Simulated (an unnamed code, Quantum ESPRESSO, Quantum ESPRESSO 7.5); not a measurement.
# honeycomb ZnS, 1 layer: response to a perpendicular field

How does honeycomb ZnS, 1 layer respond to a gate-like field without added charge?

Calculated with Quantum ESPRESSO 7.5; plane-wave DFT, RPBE, GBRV ultrasoft pseudopotentials made under PBE (geometry and cross-check by the unnamed code with PAW datasets; geometry under PBE).

## (1) The starting structure

The cell holds 2 atoms: 1 S and 1 Zn. Its edges and angles: a = 3.890 Å, b = 3.890 Å, c = 17.000 Å, α = 90.0°, β = 90.0°, γ = 120.0°. It derives from ZnS. Vacuum lies along c.

This sheet is a model structure: its symmetry is held, and its stability is not tested here.

## (2) Geometry from the unnamed code

The geometry comes first, from a plane-wave PAW code, so that the later runs on this slab share one structure.

Contents of input.yaml:

```yaml
crystal:
  lattice:
    - [3.89, 0.0, 0.0]
    - [-1.945, 3.3688388207, 0.0]
    - [0.0, 0.0, 17.0]
  atoms:
    - { symbol: S, position: [0.6666666667, 0.3333333333, 0.5] }
    - { symbol: Zn, position: [0.3333333333, 0.6666666667, 0.5] }
kpoints:
  mp_grid: { grid: [12, 12, 1] }
hamiltonian:
  xc: pbe
scf:
  occupations: { method: fermi_dirac, width: 0.05 }
  convergence: { dr2_threshold: 1.0e-08 }
efield:
  axis: 3
  dipole_correction: true
  ramp_position: 0.97
  ramp_width: 0.04
relax:
  f_tol: 0.01
  cell: { fix: [c, alpha, beta] }
output:
  write_potential: true
  write_density: true
  volumetric_format: npy
```

The run is started by

```console
$ dft run input.yaml --threads 4 --pin off --max-ram 8192MiB --backend cpu --events-out ev --progress --plain --runs-dir out
```

Numbers of over 12 decimals in the logs are rounded to 6 here.

The log of the run:

```text
Warning: relax.cell: scf.convergence.dr2_threshold = 1e-8 eV is looser than the 2e-10 eV advised for a relaxation that steers and ends on the stress (1e-10 eV for each atom of the cell: 2). What an SCF threshold leaves in a stress goes as its square root, and in the free energy as the threshold itself, and one threshold admits the most on a small cell: [figures from the program's tests cut] Set scf.convergence.dr2_threshold to 2e-10 eV or tighter. The threshold is an SCF's pass mark: one that does not reach it within its budget of iterations ends unconverged, or closes short of it on a stop that the run arms, and scf.convergence.dr2_threshold's page says what that costs each kind of run
Engine: dft, aarch64-unknown-linux-gnu
Pseudopotentials: kind: paw
Pseudopotential: S, paw, valence charge 6, recommended cutoff 420 eV (normal), S.paw
Pseudopotential: Zn, paw, valence charge 12, recommended cutoff 420 eV (normal), Zn.paw
Functional definition: PBE
  parameter kappa = 0.804
  parameter beta = 0.066725
  exchange = pbe_x(kappa = kappa, mu = beta*pi^2/3)
  correlation = pbe_c(beta = beta)
Crystal: 2 atoms, lattice volume = 222.781 Å³
Basis set: ecut = 420 eV, 4401 PW (Γ), exchange–correlation on 54×54×240 points (8 copies of the dense FFT grid, shifted against one another)
Bands: 13, of which v1, the nominal top of the filled ones, is band 9 counted from 1 (8 counted from 0)
Symmetry: 6 space group operations
k-points: 19 of 144 (time reversal used)
Non-local potential: S, projectors of the file, l = 0: 2, l = 1: 2, l = 2: 2
Non-local potential: Zn, projectors of the file, l = 0: 2, l = 1: 2, l = 2: 3, l = 3: 1
PAW form: soft (Blöchl's): semilocal exchange-correlation on the pseudo side does not see the compensation charge
PAW one-centre angular grid: S, 110 points (default); XC on 64 Gauss nodes
PAW one-centre angular grid: Zn, 590 points (default); XC on 64 Gauss nodes
Initial density: superposition of atomic densities (neutral atoms: chi_scale 0, normalization atom), corrected by the library's trained network
Initial wavefunctions: pseudopotential atomic-orbital guess
Functional: x = pbe(κ = 0.804, μ = 0.219515), c = pbe(β = 0.066725)
SCF iter   1: F=—  HF=-4222.278410 eV  |F-HF|=—  |Δ(HF+E_count)|=         —  Δρ=9.36e-4  dr2=2.13e-3  ethr=1.77e-3  p=-0.000 e·Å  D=-4.44e-5 V/Å  ΔV_dip=0.00 eV  dr2_dipole=5.30e-9  V_vac-E_F(+/−)=4.81/4.81 eV  ⟨swp⟩=6.4  Hψ=1714  notcnv=0
efield: sawtooth ramp at fractional position 0.9700 (set: `efield.ramp_position`, or a place that a band, a saddle search or an elastic batch's reference lends), width 0.0400; the density the first Hamiltonian is built on has a dipole p = -0.000 e·Å; the dipole correction subtracts the counter field D = -4.44e-5 V/Å, which shifts the + side's vacuum level by +0.00 eV against the − side's; the planar-averaged density in the ramp window peaks in size at 5.7e-6 e/Å³
preconditioner: auto → none  [insulator: Δε(μ)=2.526 eV  Ē_g=11.165 eV  σ=0.050 eV  W_gap=1.00  n_scr=8 (ndim 8)  ℏωp=10.6 eV  f_vac=0.749  D(μ)=0.00/eV (n_scr^D=0)  ε∞_Penn≈1.9]
SCF iter   2: F=—  HF=-4222.280639 eV  |F-HF|=—  |Δ(HF+E_count)|=   2.23e-3  Δρ=4.16e-4  dr2=2.94e-4  ethr=1.18e-5  p=0.000 e·Å  D=2.06e-6 V/Å  ΔV_dip=-0.00 eV  dr2_dipole=3.15e-9  V_vac-E_F(+/−)=4.79/4.79 eV  ⟨swp⟩=2.3  Hψ=651  notcnv=0
SCF iter   3: F=—  HF=-4222.281285 eV  |F-HF|=—  |Δ(HF+E_count)|=   6.46e-4  Δρ=2.78e-4  dr2=1.14e-4  ethr=1.64e-6  p=-0.000 e·Å  D=-3.54e-5 V/Å  ΔV_dip=0.00 eV  dr2_dipole=5.58e-9  V_vac-E_F(+/−)=4.78/4.77 eV  ⟨swp⟩=2.0  Hψ=473  notcnv=0
SCF iter   4: F=—  HF=-4222.281419 eV  |F-HF|=—  |Δ(HF+E_count)|=   1.34e-4  Δρ=6.40e-5  dr2=8.39e-6  ethr=6.32e-7  p=0.000 e·Å  D=3.62e-7 V/Å  ΔV_dip=-0.00 eV  dr2_dipole=2.32e-10  V_vac-E_F(+/−)=4.76/4.76 eV  ⟨swp⟩=2.0  Hψ=465  notcnv=0
SCF iter   5: F=—  HF=-4222.281468 eV  |F-HF|=—  |Δ(HF+E_count)|=   4.84e-5  Δρ=2.32e-5  dr2=2.18e-6  ethr=4.66e-8  p=-0.000 e·Å  D=-1.49e-5 V/Å  ΔV_dip=0.00 eV  dr2_dipole=1.01e-9  V_vac-E_F(+/−)=4.75/4.75 eV  ⟨swp⟩=2.0  Hψ=459  notcnv=0
SCF iter   6: F=—  HF=-4222.281470 eV  |F-HF|=—  |Δ(HF+E_count)|=   1.95e-6  Δρ=3.97e-6  dr2=1.88e-8  ethr=1.21e-8  p=0.000 e·Å  D=1.90e-6 V/Å  ΔV_dip=-0.00 eV  dr2_dipole=2.28e-10  V_vac-E_F(+/−)=4.75/4.75 eV  ⟨swp⟩=2.0  Hψ=388  notcnv=0
SCF iter   7: F=—  HF=-4222.281470 eV  |F-HF|=—  |Δ(HF+E_count)|=   4.59e-8  Δρ=1.12e-6  dr2=1.08e-8  ethr=5.56e-11  p=-0.000 e·Å  D=-1.78e-5 V/Å  ΔV_dip=0.00 eV  dr2_dipole=1.69e-9  V_vac-E_F(+/−)=4.75/4.75 eV  ⟨swp⟩=8.9  Hψ=1554  notcnv=0
SCF iter   8: F=-4222.281470 eV  HF=-4222.281470 eV  |F-HF|=2.92e-9  |Δ(HF+E_count)|=   1.80e-9  Δρ=4.59e-7  dr2=7.19e-10  ethr=5.56e-11  p=-0.000 e·Å  D=-1.44e-6 V/Å  ΔV_dip=0.00 eV  dr2_dipole=3.26e-11  V_vac-E_F(+/−)=4.75/4.75 eV  ⟨swp⟩=8.4  Hψ=1390  notcnv=0
SCF 1 converged in 8 iterations: F = -4222.281470 eV  dr2 = 7.19e-10
  greatest PAW one-centre occupation: 0.986 electrons in one spin orbital (limit 2), on the Zn atom at site 1 (counted from 0), in its partial waves of l = 2
relax step   1: F+E_penalty+E_count = -4222.28146966 eV  Δ(F+E_penalty+E_count) = +0.000e0 eV  max|allowed force component| = 5.827e-6 eV/Å  Δτ_max = 0.0000 Å  P = -0.035 GPa  Ω = 222.781 Å³  fix = [c, alpha, beta]  reactions: c -0.000 GPa  (8 SCF iters, accepted)
Crystal: 2 atoms, lattice volume = 222.574 Å³
Initial density: handed on by an earlier stage of this run
Initial wavefunctions: those handed on with the density
iter 1 solved again at ethr=1.03e-8 eV; its pass at ethr=3.10e-3 eV (dr2=1.85e-6 eV) is discarded
SCF iter   1: F=—  HF=-4222.281535 eV  |F-HF|=—  |Δ(HF+E_count)|=         —  Δρ=3.70e-5  dr2=2.94e-6  ethr=1.03e-8  p=-0.000 e·Å  D=-1.44e-6 V/Å  ΔV_dip=0.00 eV  dr2_dipole=4.00e-11  V_vac-E_F(+/−)=4.75/4.75 eV  ⟨swp⟩=3.9  Hψ=1918  notcnv=0
efield: sawtooth ramp at fractional position 0.9700 (set: `efield.ramp_position`, or a place that a band, a saddle search or an elastic batch's reference lends), width 0.0400; the density the first Hamiltonian is built on has a dipole p = -0.000 e·Å; the dipole correction subtracts the counter field D = -1.44e-6 V/Å, which shifts the + side's vacuum level by +0.00 eV against the − side's; the planar-averaged density in the ramp window peaks in size at 4.3e-6 e/Å³
preconditioner: auto → none  [insulator: Δε(μ)=2.545 eV  Ē_g=11.203 eV  σ=0.050 eV  W_gap=1.00  n_scr=8 (ndim 8)  ℏωp=10.6 eV  f_vac=0.746  D(μ)=0.00/eV (n_scr^D=0)  ε∞_Penn≈1.9]
SCF iter   2: F=—  HF=-4222.281536 eV  |F-HF|=—  |Δ(HF+E_count)|=   4.79e-7  Δρ=1.16e-5  dr2=3.50e-7  ethr=1.03e-8  p=-0.000 e·Å  D=-5.48e-6 V/Å  ΔV_dip=0.00 eV  dr2_dipole=2.65e-11  V_vac-E_F(+/−)=4.75/4.75 eV  ⟨swp⟩=2.0  Hψ=418  notcnv=0
SCF iter   3: F=—  HF=-4222.281536 eV  |F-HF|=—  |Δ(HF+E_count)|=   1.52e-7  Δρ=9.81e-6  dr2=1.15e-7  ethr=1.94e-9  p=-0.000 e·Å  D=-2.77e-6 V/Å  ΔV_dip=0.00 eV  dr2_dipole=7.03e-12  V_vac-E_F(+/−)=4.75/4.75 eV  ⟨swp⟩=2.0  Hψ=402  notcnv=0
SCF iter   4: F=—  HF=-4222.281536 eV  |F-HF|=—  |Δ(HF+E_count)|=   2.34e-8  Δρ=2.81e-6  dr2=2.37e-8  ethr=6.41e-10  p=-0.000 e·Å  D=-4.01e-6 V/Å  ΔV_dip=0.00 eV  dr2_dipole=7.93e-13  V_vac-E_F(+/−)=4.75/4.75 eV  ⟨swp⟩=2.0  Hψ=342  notcnv=0
SCF iter   5: F=-4222.281536 eV  HF=-4222.281536 eV  |F-HF|=3.47e-10  |Δ(HF+E_count)|=   6.69e-9  Δρ=6.73e-7  dr2=1.09e-9  ethr=5.56e-11  p=-0.000 e·Å  D=-3.53e-6 V/Å  ΔV_dip=0.00 eV  dr2_dipole=2.36e-13  V_vac-E_F(+/−)=4.75/4.75 eV  ⟨swp⟩=8.0  Hψ=1486  notcnv=0
SCF 2 converged in 5 iterations: F = -4222.281536 eV  dr2 = 1.09e-9
relax step   2: F+E_penalty+E_count = -4222.28153557 eV  Δ(F+E_penalty+E_count) = -6.591e-5 eV  max|allowed force component| = 1.149e-6 eV/Å  Δτ_max = 0.0000 Å  P = -0.018 GPa  Ω = 222.574 Å³  energy of the carried Pulay correction = +1.476e-5 eV  fix = [c, alpha, beta]  reactions: c -0.000 GPa  (5 SCF iters, accepted)
Initial wavefunctions: pseudopotential atomic-orbital guess (no wavefunctions were taken with the density)
iter 1 solved again at ethr=1.07e-6 eV; its pass at ethr=3.10e-3 eV (dr2=1.93e-4 eV) is discarded
SCF iter   1: F=—  HF=-4222.281513 eV  |F-HF|=—  |Δ(HF+E_count)|=         —  Δρ=1.22e-6  dr2=3.27e-9  ethr=1.07e-6  p=-0.000 e·Å  D=-3.53e-6 V/Å  ΔV_dip=0.00 eV  dr2_dipole=2.25e-13  V_vac-E_F(+/−)=4.75/4.75 eV  ⟨swp⟩=3.0  Hψ=2365  notcnv=0
efield: sawtooth ramp at fractional position 0.9700 (set: `efield.ramp_position`, or a place that a band, a saddle search or an elastic batch's reference lends), width 0.0400; the density the first Hamiltonian is built on has a dipole p = -0.000 e·Å; the dipole correction subtracts the counter field D = -3.53e-6 V/Å, which shifts the + side's vacuum level by +0.00 eV against the − side's; the planar-averaged density in the ramp window peaks in size at 4.3e-6 e/Å³
eigensolver tolerance schedule: the retry pair's looser diagonalisation over-reported the residual by 59108.22 of it (diagonalisation noise at an unbounded share of the residual, at the tolerance the schedule requests for it); recorded, not acted on — ethr = c·dr2/N_el stays at c = 1.0e-1
preconditioner: auto → none  [insulator: Δε(μ)=2.545 eV  Ē_g=11.202 eV  σ=0.050 eV  W_gap=1.00  n_scr=8 (ndim 8)  ℏωp=10.6 eV  f_vac=0.746  D(μ)=0.00/eV (n_scr^D=0)  ε∞_Penn≈1.9]
SCF iter   2: F=—  HF=-4222.281523 eV  |F-HF|=—  |Δ(HF+E_count)|=   9.30e-6  Δρ=1.55e-6  dr2=2.90e-9  ethr=1.82e-11  p=-0.000 e·Å  D=-3.83e-6 V/Å  ΔV_dip=0.00 eV  dr2_dipole=1.43e-13  V_vac-E_F(+/−)=4.75/4.75 eV  ⟨swp⟩=12.8  Hψ=2131  notcnv=0
SCF iter   3: F=-4222.281523 eV  HF=-4222.281523 eV  |F-HF|=6.00e-11  |Δ(HF+E_count)|=  6.66e-10  Δρ=3.95e-7  dr2=1.94e-10  ethr=1.61e-11  p=-0.000 e·Å  D=-3.63e-6 V/Å  ΔV_dip=0.00 eV  dr2_dipole=3.00e-14  V_vac-E_F(+/−)=4.75/4.75 eV  ⟨swp⟩=5.6  Hψ=1487  notcnv=0
SCF 3 converged in 3 iterations: F = -4222.281523 eV  dr2 = 1.94e-10
relax step   3: F+E_penalty+E_count = -4222.28152262 eV  Δ(F+E_penalty+E_count) = +1.295e-5 eV  max|allowed force component| = 1.518e-6 eV/Å  Δτ_max = 0.0000 Å  P = -0.018 GPa  Ω = 222.574 Å³  fix = [c, alpha, beta]  reactions: c -0.000 GPa  stress off target by 2.75e-2 GPa on what of the cell is left free  SCF on the basis re-selected at this cell (its energy is not comparable with the rows above)  (3 SCF iters)
basis re-selected at this cell: Δ(F+E_penalty+E_count) = +1.295e-5 eV, ΔP = -0.000 GPa vs the last step (what re-selecting the basis moved, of the pressure what is left beyond the Pulay correction that the steps carried, after the strain that the cell walked since its last selection, with what the two solves' SCF thresholds leave and, on support functions, any second-order correction that the steps lacked; it is no m [...]
SCF converged after 3 iterations
Free energy (F): -4222.281523 eV
Harris-Foulkes:  -4222.281523 eV  (|F-HF|=6.00e-11)
Internal energy: -4222.281523 eV  (E = F + TS)
E sigma→0 (E₀):  -4222.281523 eV
Fermi energy:    -2.735413 eV
Dipole field:    D = -0.000004 V/Å  (p = -0.000005 e·Å, saw-weighted, corrected)
Work function:   Φ+ = 4.7487 eV   Φ− = 4.7486 eV
Levels:          The Fermi level and band energies are counted from a zero that moves with the ramp; work functions are not
--- Per-component energies (eV) ---
  E_band       = -164.008396
  E_kinetic    = 237.219897
  E_local      = -7088.989171  (includes V_loc(G=0)·N_el)
  E_nonlocal   = 642.032727
  E_hartree    = 3292.726494
  E_xc         = -233.642537
  E_vxc        = -138.404101  (∫ρ·V_xc dr)
  E_paw        = -2427.919455  (= ΣΔE_a)
  E_vpaw       = -401.320315  (= ΣTr[D̂ρ^β])
  E_aug_tail   = -0.000360  (compensation charges beyond the density's cutoff)
  E_efield     = 0.000000  (sawtooth field / dipole correction)
  E_vefield    = 0.000012  (∫n·V_field dr)
  E_ewald      = 1356.290883
  E_smearing   = -0.000000  (= −TS)
  E_closure    = -0.000000  (closes the sum)
  Σ components = -4222.281523   (vs F -4222.281523, Δ=0.00e0)
--- Forces (eV/Å), atoms counted from 1 ---
  atom   1  S     -0.00000000    -0.00000000    -0.00000147
  atom   2  Zn     0.00000000     0.00000000     0.00000157
  max |Σ_I F_I| component: 1.06e-7 eV/Å
--- Stress (GPa, compression-positive) ---
       -0.027477       0.000000      -0.000000
        0.000000      -0.027477      -0.000000
       -0.000000      -0.000000      -0.000044
  P = ⅓ Tr σ = -0.0183 GPa (-0.183 kbar)
--- Band table (eV; the first three rows and the last of 19) ---
  k-point 0: bands = [... 5 lower, -9.5536, -5.6016, -4.0423, -4.0423, -1.4976, 1.4662, 1.6154, 2.4491]
  k-point 1: bands = [... 5 lower, -9.5502, -5.5313, -4.5286, -4.1635, -1.0629, 1.5696, 1.6579, 2.5370]
  k-point 2: bands = [... 5 lower, -9.5410, -5.4757, -5.3314, -4.4723, -0.3382, 1.7295, 1.8166, 2.6918]
  k-point 18: bands = [... 5 lower, -9.2770, -7.9916, -7.0224, -4.1238, 0.8573, 2.4515, 3.6206, 4.6340]
--- Relaxed structure (2 steps of the walk, 2 accepted, 1 SCFs on fresh bases) ---
  F+E_penalty+E_count = -4222.28152262 eV   max|allowed force component| = 1.518e-6 eV/Å   (the final SCF, on the basis selected at the relaxed cell)
  cell:  # Å, volume = 222.5745 Å³
    - [3.888194, 0, 0]
    - [-1.944097, 3.367275, 0]
    - [0, 0, 17.0]
  atoms:
    - { symbol: S, position: [0.666667, 0.333333, 0.500000] }
    - { symbol: Zn, position: [0.333333, 0.666667, 0.500000] }
```

Wall time 12 s (4 threads of Arm Neoverse N1, shared host); peak memory 0.47 GiB.

Little changed from the start: no atom moved by 0.005 Å and no cell edge by 0.1 %.

Numbers from this step:

* free energy: -4222.2815 eV
* Fermi energy: -2.735 eV
* gap by band count: 2.545 eV
* symmetry operations: 6
* dipole along the normal: -4.74e-6 e·Å
* vacuum level at the upper face over a Fermi level inside the gap: 4.749 eV
* vacuum level at the lower face over a Fermi level inside the gap: 4.749 eV

[end of part 1 of 5]

[Logs are printed without paths, hosts, clocks, repeated set-up lines and the standing remarks that a program may print on its own settings, such as how far it seeks lower states.]

[Hosts, paths, dates, database ids (printed as entryN), source tags and the programs' standing remarks are cut or masked in the printed files.]

[Maps of the electrostatic potential energy from the unnamed code leave out the sawtooth potential of an applied field or a dipole correction, so their vacuum need not be flat; planar profiles and work functions include it.]
